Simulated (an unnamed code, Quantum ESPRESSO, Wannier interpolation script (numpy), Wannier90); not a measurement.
# free-standing square Cr monolayer, spacing 2.714 A: anisotropy of the anomalous Hall effect

The moments of free-standing square Cr monolayer, spacing 2.714 A are set along different axes. Does the Hall vector follow them, and does its size change?

Calculated with the unnamed code; PBE, plane waves, spinors with spin–orbit coupling; Wannier interpolation.

**1. Starting point**

The cell holds 1 atom: 1 Cr. Its edges and angles: a = 2.714 Å, b = 2.714 Å, c = 14.000 Å, α = 90.0°, β = 90.0°, γ = 90.0°. model lattice. Vacuum lies along c.

 

**2. The state with spin–orbit coupling, the unnamed code**

Without spin–orbit coupling the anomalous Hall conductivity of a collinear magnet vanishes, so the run uses two-component states. It also sets the energy scale for the windows of the Wannier step. With the coupling on, the direction of the moments lowers the symmetry and decides which components may be finite. A path through the zone is solved too, as a test for the model.

Starting order: parallel moments, majority spin along (0.00, 0.00, 1.00).

input.yaml reads:

```yaml
crystal:
  lattice:
    - [2.714, 0.0, 0.0]
    - [0.0, 2.714, 0.0]
    - [0.0, 0.0, 14.0]
  atoms:
    - { symbol: Cr, position: [0.0, 0.0, 0.5], spin: 2.5, spin_axis: [0.0, 0.0, 1.0] }
kpoints:
  mp_grid: { grid: [8, 8, 1] }
  band_path:
    path: [[0.0, 0.0, 0.0], [0.0, 0.5, 0.0], [0.5, 0.5, 0.0], [0.0, 0.0, 0.0]]
    npoints: 15
scf:
  occupations: { method: fermi_dirac, width: 0.05 }
  n_extra_bands: 14
  max_iter: 120
hamiltonian:
  xc: pbe
  pseudopotentials: { kind: nc_fr }
magnetization:
  noncollinear: true
  spin_orbit: true
basis:
  ecutwfc: 1020.0
output:
  write_bands: true
  eigenvalues: true
checkpoint:
  write: ck
```

The run is started by

```sh
dft run input.yaml --threads 2 --pin off --max-ram 6144MiB --backend cpu --events-out ev --progress --plain --runs-dir out
```

Numbers of over 12 decimals in the logs are rounded to 6 here.

Log:

```text
Warning: basis.ecutwfc = 1020 eV is below the records' recommended 1278.935154 eV, and the density's cutoff is lower with it unless basis.ecutrho_ratio is high enough to keep the records' density cutoff: compare with a run at a higher cutoff
scf.n_extra_bands = 14 over 14 filled bands (N_el = 14.0): the run solves 28 bands
Engine: dft, x86_64-unknown-linux-gnu
Pseudopotentials: kind: nc_fr
[...]
k-point 0: bands = [... 10 lower, -3.9372, -2.8035, -1.4369, -1.3990, -1.2012, -0.7186, -0.5015, 0.0024, ... 10 higher]
  k-point 1: bands = [... 10 lower, -3.7733, -2.6959, -2.0797, -1.3963, -0.8742, -0.4023, -0.3482, 0.0842, ... 10 higher]
  k-point 2: bands = [... 10 lower, -3.2304, -2.7246, -2.4073, -1.3438, -1.2262, -0.0158, 0.1291, 0.7790, ... 10 higher]
  k-point 14: bands = [... 10 lower, -2.7396, -1.8631, -1.5752, -0.2793, 0.9106, 0.9380, 2.3816, 3.7309, ... 10 higher]
[key lines of the parts left out:]
SCF converged after 12 iterations
Magnetization: |M| = 4.3019 μB,  M = (+0.0000, +0.0000, +4.3019) μB
Free energy (F): -2418.971323 eV
Fermi energy:    -1.226172 eV
```

The job ended after 24 s (2 threads of Intel Xeon 6975P-C (Granite Rapids), shared host; peak memory 0.88 GiB).

Read from the output:

| Item | Value |
| --- | --- |
| Fermi energy | -1.226 eV |
| magnetization | 4.302 μB |

The run ends ferromagnetic, in the typed pattern.

The cutoff lies under the one recommended for these potentials, to save time; total energies need not be converged at it.

**3. Overlaps and projections**

Hall sums need up to millions of k-points, far too many to solve directly. Wannier functions carry the Hamiltonian from a coarse mesh to any point. States in the frozen window are kept exactly on the mesh, and the wide outer window gives the s and p orbitals states to project on.

Trial orbitals: Cr 4s, Cr 4p and Cr 3d (18 spinor functions). The windows are counted from the Fermi energy of the run before: outer to 38.0 eV above it, frozen to 3.0 eV.

input.yaml, the sections that differ from step 2:

```yaml
kpoints:
  mp_grid: { grid: [8, 8, 1] }
checkpoint:
  read: ck
  post_process_only: true
output:
  wannier:
    kmesh: [5, 5, 1]
    projections:
      - { species: Cr, l: s, shell: 4 }
      - { species: Cr, l: p, shell: 4 }
      - { species: Cr, l: d, shell: 3 }
    seedname: w
    disentanglement: { window: [-6.19, 36.77], frozen_window: [-6.19, 1.77] }
# crystal, scf, hamiltonian, magnetization, basis: as in step 2
```

Log:

```text
[...]
Cr: the file doesn't list 4p, so it is added from the neutral free atom
[...]
Crystal: 1 atoms, lattice volume = 103.121 Å³
Basis set: ecut = 1020 eV, 7533 PW (Γ)
Bands: 28, of which v1, the nominal top of the filled ones, is band 14 counted from 1 (13 counted from 0)
Symmetry: 8 space group operations + 8 with time reversal
[...]
k-points: 15 of 64 (time reversal used)
[...]
--- Band table (eV; the first three rows and the last of 15) ---
  k-point 0: bands = [... 10 lower, -3.9372, -2.8035, -1.4369, -1.3990, -1.2012, -0.7186, -0.5015, 0.0024, ... 10 higher]
  k-point 1: bands = [... 10 lower, -3.7733, -2.6959, -2.0797, -1.3963, -0.8742, -0.4023, -0.3482, 0.0842, ... 10 higher]
  k-point 2: bands = [... 10 lower, -3.2304, -2.7246, -2.4073, -1.3438, -1.2262, -0.0158, 0.1291, 0.7790, ... 10 higher]
  k-point 14: bands = [... 10 lower, -2.7396, -1.8631, -1.5752, -0.2793, 0.9106, 0.9380, 2.3816, 3.7309, ... 10 higher]
[key lines of the parts left out:]
Magnetization: |M| = 4.3019 μB,  M = (+0.0000, +0.0000, +4.3019) μB
Free energy (F): -2418.971323 eV
Fermi energy:    -1.226172 eV
```

Elapsed: 2.2 min, on 2 threads; peak memory 2.1 GiB.

The run wrote the overlaps, projections and energies for the next step.

**4. Sums over the zone**

Now the model is summed over the zone. Several meshes show the convergence; the finer ones use the symmetry of the state to skip equivalent points.

A script picks the subspace from the projections, lowers the spread by a short descent, and takes spin and orbital operators from the orthonormalised projections. Pairs of states closer than 0.02 eV are damped in the spin and orbital sums (the key broadening serves the optics alone). Meshes are rounded to multiples of the Wannier mesh, and the results are averaged over the point group, which imposes its zeros and equalities. The tops of the windows are set anew from the energies on the Wannier mesh. The key l_leaves_out drops the listed p shells from the orbital operator. The cell holds 14.0 Å along the normal, vacuum included. Logs give S/cm of that cell; tables and results give the sheet's conductance, and components with a current or field along the normal have no meaning. The axis is that of the majority spin, which the programs print as a positive magnetization.

berry.in reads:

```
seed = w
model = projections
fermi_energy = -1.22617
temperature = 100
threads = 2
electrons = 6
moments = 0.000 0.000 3.479
meshes = 60 60 1  130 130 1  195 195 1
reduce_mesh = true
outer_window = -6.19 36.54
frozen_window = -6.19 1.77
subspace_iterations = 15
spread_steps = 150
start = atomic
l_leaves_out = 2  # p shells of the metals
broadening = 0.1
plane = -0.5 -0.5 -0.0  1 0 0  0 1 0
plane_points = 61
node_window = 0.2
node_mesh = 14
tight_binding_limit = true
bands_file = bands.tsv
path = 0 0 0  0 0.5 0  0.5 0.5 0  0 0 0
check_window = 1.5
```

The run is started by

```sh
python berry.py berry.in
```

Log:

```text
Wannier interpolation of Berry-phase quantities

 bands 134, functions 18, k-points 25 (5 5 1), neighbours 6
 states in the outer window: 104 to 125; frozen: 9 to 12
 subspace: Omega_I = 15.5549 A^2 after 15 iterations; least singular value of the projections 6.89e-02; spread descent 150 steps; share on the trial orbitals 0.9460
 total spread 21.4541 A^2
   n      centre (A)                     spread (A^2)
   1   -0.0017    0.0686    5.9771     1.6842
   2   -0.1167    0.1402    5.9652     1.4152
   3   -0.0017    0.0672    8.0231     1.6843
   4   -0.1085    0.1319    8.0412     1.4155
   5    0.0056    0.0002    6.9930     1.9811
   6    0.5587    0.0647    6.9685     1.6521
[...]
sums are averaged over 16 operations of the point group (8 with time reversal)
 Fermi level of the model for 6 electrons at 100 K: -1.2509 eV (-25 meV from the typed one)

 bands on the path within 1.5 eV of the Fermi level: miss against the run's own, r.m.s. 31.1 meV, largest 204 meV (510 levels)
 model ready after 3 s

 anomalous Hall conductivity at the Fermi level (S/cm)
   mesh            T = 0: yz          zx          xy    |  T: yz          zx          xy       seconds   points summed
   60   60    1          0.0         0.0       -31.3  |         0.0         0.0       -35.1       1.3      3600
  130  130    1          0.0         0.0       -35.0  |         0.0         0.0       -35.8       0.8      2625
  195  195    1          0.0         0.0       -32.6  |         0.0         0.0       -36.1       1.3      5250
 mesh 60 60 1: spin Hall z:xy x:yz y:zx       7.5       0.9       1.0; orbital     199.8    -113.6      45.0; Nernst   0.000   0.000  -0.129
 mesh 130 130 1: spin Hall z:xy x:yz y:zx       7.1       0.9       0.8; orbital     198.3    -113.6      44.7; Nernst   0.000   0.000  -0.082
 mesh 195 195 1: spin Hall z:xy x:yz y:zx       7.0       0.9       0.7; orbital     199.0    -113.6      44.8; Nernst   0.000   0.000  -0.115
 without the off-diagonal position elements, mesh 130 130 1, at T:         0.0         0.0       -34.8
 largest part removed by the averaging on the shifted mesh 60 60 1 (noise of model and mesh): ahc 0, shc 0, ohc 1

 at the Fermi level, T = 100 K: states below 6.000, density of states 1.471 /eV a cell
 anomalous Nernst conductivity yz zx xy (A/(m K)):     0.000     0.000    -0.115
 plasma energies xx yy zz (eV):    3.091    3.091    0.000
 spin moment of the model (muB):    0.000    0.000    4.371
 orbital moment about the atoms (muB):   0.0000   0.0000  -0.0215
 spin Hall conductivity ((hbar/e) S/cm); rows current, columns field
   x         0.0        0.0        0.0
             0.0        0.0        0.9
             0.0       -0.7        0.0
   y         0.0        0.0       -0.9
             0.0        0.0        0.0
             0.7        0.0        0.0
   z         0.0        7.0        0.0
            -7.0        0.0        0.0
             0.0        0.0        0.0
 orbital (atom-centred) Hall conductivity ((hbar/e) S/cm); rows current, columns field
   x         0.0        0.0        0.0
             0.0        0.0     -113.6
             0.0      -44.8        0.0
   y         0.0        0.0      113.6
             0.0        0.0        0.0
            44.8        0.0        0.0
   z         0.0      199.0        0.0
          -199.0        0.0        0.0
             0.0        0.0        0.0
[...]
curvature map on 61 x 61 points: largest |Omega| x y z (A^2)        0.0        0.0       30.6

 touching points of neighbouring bands within 0.2 eV: 15 found (0 s; the search isn't exhaustive)
    k (fractional)              lower band  E-EF (eV)  Chern number
  -0.0059  -0.4191   0.0000        5      -0.110 line or unresolved
  -0.4195  -0.0051   0.0000        5      -0.107 line or unresolved
  -0.0657   0.3065   0.0000        6      -0.151 line or unresolved
   0.2987  -0.0560   0.0000        6      -0.132 line or unresolved
  -0.3151   0.0723   0.0000        6      -0.165 line or unresolved
   0.0746  -0.3200   0.0000        6      -0.169 line or unresolved
  -0.2842   0.0111   0.0000        6      -0.079 line or unresolved
   0.0164  -0.2849   0.0000        6      -0.082 line or unresolved
   0.0011   0.4283   0.0000        6      -0.002 line or unresolved
   0.4283   0.0003   0.0000        6      -0.001 line or unresolved
  -0.2994  -0.0573   0.0000        6      -0.134 line or unresolved
  -0.0768  -0.3262   0.0000        6      -0.172 line or unresolved
  -0.4130   0.0322   0.0000        6      -0.047 line or unresolved
   0.0097  -0.4265   0.0000        6      -0.011 line or unresolved
   0.4109   0.0108   0.0000        5      -0.192 line or unresolved

 done after 8 s
```

The job ended after 8.7 s (2 threads; peak memory 0.25 GiB; 12 s of CPU time).

Counting electrons on the dense mesh moves the Fermi energy by -25 meV from the typed one; the mesh and smearing of the self-consistent run and the miss of the model all enter. All sums of the script use the moved value.

The model follows the run's bands within 1.5 eV of the Fermi energy to 31 meV r.m.s. and 204 meV at worst, inside the 50 and 400 meV that were set as limits.

On the meshes from coarse to fine the Hall conductance at 100 K reads -0.127, -0.129 and -0.131 e²/h. The last step changes it by under 1 %, so at the Fermi energy the sum has settled for this model.

On the meshes from coarse to fine the spin Hall component z:xy at 100 K reads 0.027, 0.026 and 0.025 (hbar/e) e²/h. The value is small.

T = 100 K, mesh [195, 195, 1]. Anomalous Hall conductivity, xy against shift of the Fermi energy, zero at the neutral filling:

| shift of the Fermi energy (eV) | anomalous Hall conductivity, xy (e²/h) |
| --- | --- |
| -1.50 | 1.25 |
| -1.40 | 0.43 |
| -1.35 | 0.287 |
| -1.25 | 0.123 |
| -1.20 | 0.093 |
| -1.10 | 0.065 |
| -1.00 | 0.064 |
| -0.95 | 0.076 |
| -0.85 | 0.151 |
| -0.75 | 0.336 |
| -0.70 | 1.13 |
| -0.60 | 0.403 |
| -0.55 | -0.109 |
| -0.45 | -0.401 |
| -0.35 | -2.08 |
| -0.30 | -0.986 |
| -0.20 | -1.03 |
| -0.10 | -0.226 |
| -0.05 | -0.22 |
| 0.00 | -0.13 |
| 0.05 | -0.092 |
| 0.10 | -0.096 |
| 0.20 | -0.091 |
| 0.30 | -0.085 |
| 0.35 | -0.082 |
| 0.45 | -0.08 |
| 0.55 | -0.082 |
| 0.60 | -0.086 |
| 0.70 | -0.1 |
| 0.75 | -0.116 |
| 0.85 | -0.404 |
| 0.95 | -0.272 |
| 1.00 | -0.359 |
| 1.10 | -0.208 |
| 1.20 | -0.171 |
| 1.25 | -0.125 |
| 1.35 | -0.103 |
| 1.40 | -0.103 |
| 1.50 | -0.121 |

T = 100 K, mesh [195, 195, 1]. Table of spin Hall conductivity, z:xy by shift of the Fermi energy, zero at the neutral filling:

shift of the Fermi energy (eV), spin Hall conductivity, z:xy ((hbar/e) e²/h) and a bar from the least value:
```
    -1.50     -0.584 
    -1.35     -0.127 #########
    -1.20     -0.045 ###########
    -1.05     -0.029 ###########
    -0.95     -0.036 ###########
    -0.80     -0.106 ##########
    -0.65     -0.128 #########
    -0.50      0.073 ##############
    -0.35      0.868 ##############################
    -0.20      0.390 ####################
    -0.05      0.012 ############
     0.00      0.025 #############
     0.05      0.031 #############
     0.20      0.033 #############
     0.35      0.026 #############
     0.50      0.021 ############
     0.65      0.015 ############
     0.80     -0.015 ############
     0.95      0.057 #############
     1.05      0.117 ##############
     1.20      0.074 ##############
     1.35      0.033 #############
     1.50      0.016 ############
```

**5. SCF on spinors, the unnamed code**

The moments are set along another axis, and the chain is run anew.

Starting order: parallel moments, majority spin along (1.00, 0.00, 0.00).

input.yaml, the sections that differ from step 3:

```yaml
crystal:
  lattice:
    - [2.714, 0.0, 0.0]
    - [0.0, 2.714, 0.0]
    - [0.0, 0.0, 14.0]
  atoms:
    - { symbol: Cr, position: [0.0, 0.0, 0.5], spin: 2.5, spin_axis: [1.0, 0.0, 0.0] }
kpoints:
  mp_grid: { grid: [8, 8, 1] }
  band_path:
    path: [[0.0, 0.0, 0.0], [0.0, 0.5, 0.0], [0.5, 0.5, 0.0], [0.0, 0.0, 0.0]]
    npoints: 15
output:
  write_bands: true
  eigenvalues: true
checkpoint:
  write: ck
# scf, hamiltonian, magnetization, basis: as in step 3
```

The run is started by

```sh
dft run input.yaml --threads 2 --pin off --max-ram 6144MiB --backend cpu --events-out ev --progress --plain --runs-dir out
```

Log:

```text
[...]
Crystal: 1 atoms, lattice volume = 103.121 Å³
Basis set: ecut = 1020 eV, 7533 PW (Γ)
Bands: 28, of which v1, the nominal top of the filled ones, is band 14 counted from 1 (13 counted from 0)
Symmetry: 4 space group operations + 4 with time reversal
[...]
k-points: 25 of 64
Projection manifold: j_resolved (fully-relativistic pseudo-atomic orbitals)
[...]
k-point 0: bands = [... 10 lower, -3.9366, -2.8043, -1.4185, -1.4167, -1.2013, -0.7232, -0.4970, 0.0024, ... 10 higher]
  k-point 1: bands = [... 10 lower, -3.7727, -2.6971, -2.0783, -1.3973, -0.8760, -0.3976, -0.3505, 0.0842, ... 10 higher]
  k-point 2: bands = [... 10 lower, -3.2299, -2.7264, -2.4054, -1.3471, -1.2245, -0.0143, 0.1289, 0.7796, ... 10 higher]
  k-point 24: bands = [... 10 lower, -2.7548, -1.8625, -1.5746, -0.2782, 0.9234, 0.9242, 2.3821, 3.7312, ... 10 higher]
[key lines of the parts left out:]
SCF converged after 12 iterations
Magnetization: |M| = 4.3026 μB,  M = (+4.3026, +0.0000, +0.0000) μB
Free energy (F): -2418.971224 eV
Fermi energy:    -1.225696 eV
```

Run time: 37 s. Hardware: 2 threads; peak memory 0.97 GiB.

Numbers from this step:

```
Fermi energy  : -1.226 eV
magnetization : 4.303 μB
```

The run ends ferromagnetic, in the typed pattern.

(Continued in part 2 of 2.)

[Logs and program files are shortened in this print: banners, set-up blocks, solver, clock and traceback lines can be left out without a mark of their own.]

[Logs are printed without paths, hosts, clocks, repeated set-up lines and the standing remarks that a program may print on its own settings, such as how far it seeks lower states.]

[Hosts, paths, dates, database ids (printed as entryN), source tags and the programs' standing remarks are cut or masked in the printed files.]

[Where a cell is said to come from a database of computed structures, the database is the Materials Project.]

[Lattice constants of own cells that a recipe calls measured were typed without a cited source.]

[This study's Quantum ESPRESSO runs used version 7.5.]
